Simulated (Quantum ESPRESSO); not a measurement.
**λ and ρ(T) of Zr (P6_3/mmc) from pw.x, ph.x and EPW**

How strongly do phonons scatter the electrons of Zr (P6_3/mmc), and how dense must the meshes be?

Calculated with Quantum ESPRESSO 7.5; DFT LDA, scalar-relativistic, plane waves, PseudoDojo 0.4.1 norm-conserving pseudopotentials.

### 1. Starting point

The structure is hexagonal, space group P6_3/mmc (No. 194). The conventional cell has a = 3.232 Å, b = 3.232 Å, c = 5.147 Å, α = 90.00°, β = 90.00°, γ = 120.00°. Nearest to Zr lie 12 Zr at 3.18 to 3.23 Å.

As a file:

```cif
data_structure
_symmetry_space_group_name_H-M 'P6_3/mmc'
_symmetry_Int_Tables_number 194
_cell_length_a 3.2320
_cell_length_b 3.2320
_cell_length_c 5.1470
_cell_angle_alpha 90.000
_cell_angle_beta 90.000
_cell_angle_gamma 120.000
_cell_volume 46.56
loop_
_atom_site_label
_atom_site_type_symbol
_atom_site_symmetry_multiplicity
_atom_site_Wyckoff_symbol
_atom_site_fract_x
_atom_site_fract_y
_atom_site_fract_z
_atom_site_occupancy
Zr1 Zr 2 c 0.33333 0.66667 0.25000 1
```

### 2. Relaxation

The cell is relaxed under the functional used for all that follows.

File relax.in:

```
&control
   calculation = 'vc-relax'
   prefix = 'x'
   outdir = './tmp'
   pseudo_dir = './pseudo'
   tprnfor = .true.
   tstress = .true.
   etot_conv_thr = 1.0d-05
   forc_conv_thr = 4.0d-04
/
&system
   ibrav = 0
   nat = 2
   ntyp = 1
   ecutwfc = 70.0
   occupations = 'smearing'
   smearing = 'mv'
   degauss = 0.02
/
&electrons
   conv_thr = 1.0d-11
/
&ions
/
&cell
   press_conv_thr = 0.4
/
ATOMIC_SPECIES
 Zr     91.2240  Zr.upf
CELL_PARAMETERS angstrom
     3.232000000    0.000000000    0.000000000
    -1.616000000    2.798994105    0.000000000
     0.000000000    0.000000000    5.147000000
ATOMIC_POSITIONS crystal
 Zr     0.333333333   0.666666667   0.250000000
 Zr     0.666666667   0.333333333   0.750000000
K_POINTS automatic
 9 9 6 0 0 0
```

Launch:

```sh
$ OMP_NUM_THREADS=1 mpirun -n 8 pw.x -nk 8 -in relax.in > relax.out
```

The log of the run:

```text
Program PWSCF v.7.5

     This program is part of the open-source Quantum ESPRESSO suite
     for quantum simulation of materials; please cite
         "P. Giannozzi et al., J. Phys.:Condens. Matter 21 395502 (2009);
         "P. Giannozzi et al., J. Phys.:Condens. Matter 29 465901 (2017);
         "P. Giannozzi et al., J. Chem. Phys. 152 154105 (2020);
     in publications or presentations arising from this work. More details at

     Message from routine setup:
     using ibrav=0 with symmetry is DISCOURAGED, use correct ibrav instead

     G-vector sticks info
     --------------------
     sticks:   dense  smooth     PW     G-vecs:    dense   smooth      PW
     Sum         721     721    211                24843    24843    4031

     Using Slab Decomposition

     bravais-lattice index     =            0
     lattice parameter (alat)  =       6.1076  a.u.
     unit-cell volume          =     314.2130 (a.u.)^3
     number of atoms/cell      =            2
     number of atomic types    =            1
     number of electrons       =        24.00
     number of Kohn-Sham states=           16
     kinetic-energy cutoff     =      70.0000  Ry
     charge density cutoff     =     280.0000  Ry
     scf convergence threshold =      1.0E-11
     mixing beta               =       0.7000
     number of iterations used =            8  plain     mixing
     energy convergence thresh.=      1.0E-05
     force convergence thresh. =      4.0E-04
     press convergence thresh. =      4.0E-01
     Exchange-correlation= SLA  PW   NOGX NOGC
                           (   1   4   0   0   0   0   0)
     nstep                     =           50

     celldm(1)=   6.107595  celldm(2)=   0.000000  celldm(3)=   0.000000
     celldm(4)=   0.000000  celldm(5)=   0.000000  celldm(6)=   0.000000

     crystal axes: (cart. coord. in units of alat)
               a(1) = (   1.000000   0.000000   0.000000 )
               a(2) = (  -0.500000   0.866025   0.000000 )
               a(3) = (   0.000000   0.000000   1.592512 )
[...]
number of Kohn-Sham states=           16
     number of k points=    48  Marzari-Vanderbilt smearing, width (Ry)=  0.0200
     estimated scf accuracy    <       0.03435369 Ry
     estimated scf accuracy    <       0.00120603 Ry
     estimated scf accuracy    <       0.00003348 Ry
     estimated scf accuracy    <       0.00000146 Ry
     estimated scf accuracy    <       0.00000009 Ry
     estimated scf accuracy    <          2.1E-09 Ry
     estimated scf accuracy    <          6.6E-10 Ry
     number of k points=    48  Marzari-Vanderbilt smearing, width (Ry)=  0.0200
     estimated scf accuracy    <       0.03143968 Ry
     estimated scf accuracy    <       0.00109123 Ry
     estimated scf accuracy    <       0.00003032 Ry
     estimated scf accuracy    <       0.00000128 Ry
     estimated scf accuracy    <       0.00000006 Ry
     estimated scf accuracy    <          7.9E-10 Ry
     estimated scf accuracy    <          2.9E-10 Ry
     estimated scf accuracy    <          2.6E-13 Ry
     estimated scf accuracy    <          2.8E-13 Ry
     the Fermi energy is    14.9383 ev
!    total energy              =    -202.73625090 Ry
     estimated scf accuracy    <          1.3E-15 Ry
     convergence has been achieved in  10 iterations
          total   stress  (Ry/bohr**3)                   (kbar)     P=       -0.01
   JOB DONE.
```

Wall time 30 s (8 MPI ranks of Arm Neoverse V2, shared host); 4 min of CPU time.

This step gave:

```yaml
free_energy: -2758.3672 eV
pressure: -0.001667 GPa
volume_per_atom: 21.79 Å³/atom
```

The volume ends at 21.79 Å³ an atom, -6.4 % from the start.

### 3. Ground state

Linear response needs a tightly converged ground state.

File scf.in:

```
&control
   calculation = 'scf'
   prefix = 'x'
   outdir = './tmp'
   pseudo_dir = './pseudo'
   tprnfor = .true.
   tstress = .true.
/
&system
   ibrav = 0
   nat = 2
   ntyp = 1
   ecutwfc = 70.0
   occupations = 'smearing'
   smearing = 'mv'
   degauss = 0.02
/
&electrons
   conv_thr = 1.0d-12
/
ATOMIC_SPECIES
 Zr     91.2240  Zr.upf
CELL_PARAMETERS angstrom
     3.148007000    0.000000000    0.000000000
    -1.574003500    2.726254000    0.000000000
     0.000000000    0.000000000    5.078935400
ATOMIC_POSITIONS crystal
 Zr     0.333333300   0.666666700   0.250000000
 Zr     0.666666700   0.333333300   0.750000000
K_POINTS automatic
 9 9 6 0 0 0
```

Launch:

```sh
$ OMP_NUM_THREADS=1 mpirun -n 8 pw.x -nk 8 -in scf.in > scf.out
```

The log of the run:

```text
[banner, memory and clock lines left out]
[...]
number of Kohn-Sham states=           16
     number of k points=    48  Marzari-Vanderbilt smearing, width (Ry)=  0.0200
     estimated scf accuracy    <       0.03080760 Ry
     estimated scf accuracy    <       0.00098198 Ry
     estimated scf accuracy    <       0.00002963 Ry
     estimated scf accuracy    <       0.00000115 Ry
     estimated scf accuracy    <       0.00000006 Ry
     estimated scf accuracy    <          1.0E-09 Ry
     estimated scf accuracy    <          3.3E-10 Ry
     estimated scf accuracy    <          4.3E-12 Ry
     the Fermi energy is    14.9383 ev
!    total energy              =    -202.73625088 Ry
     estimated scf accuracy    <          3.4E-13 Ry
     convergence has been achieved in   9 iterations
          total   stress  (Ry/bohr**3)                   (kbar)     P=       -0.01
```

Wall time 4.1 s (8 MPI ranks); 32 s of CPU time.

Numbers from this step:

```
Fermi energy : 14.94 eV
pressure     : -0.001 GPa
```

The Fermi level lies at 14.94 eV and the pressure is -0.001 GPa.

[end of part 1 of 4]

[The logs of pw.x and epw.x are selected lines.]

[Logs are printed without paths, hosts, clocks, repeated set-up lines and the standing remarks that a program may print on its own settings, such as how far it seeks lower states.]

[Hosts, paths, dates, database ids (printed as entryN), source tags and the programs' standing remarks are cut or masked in the printed files.]
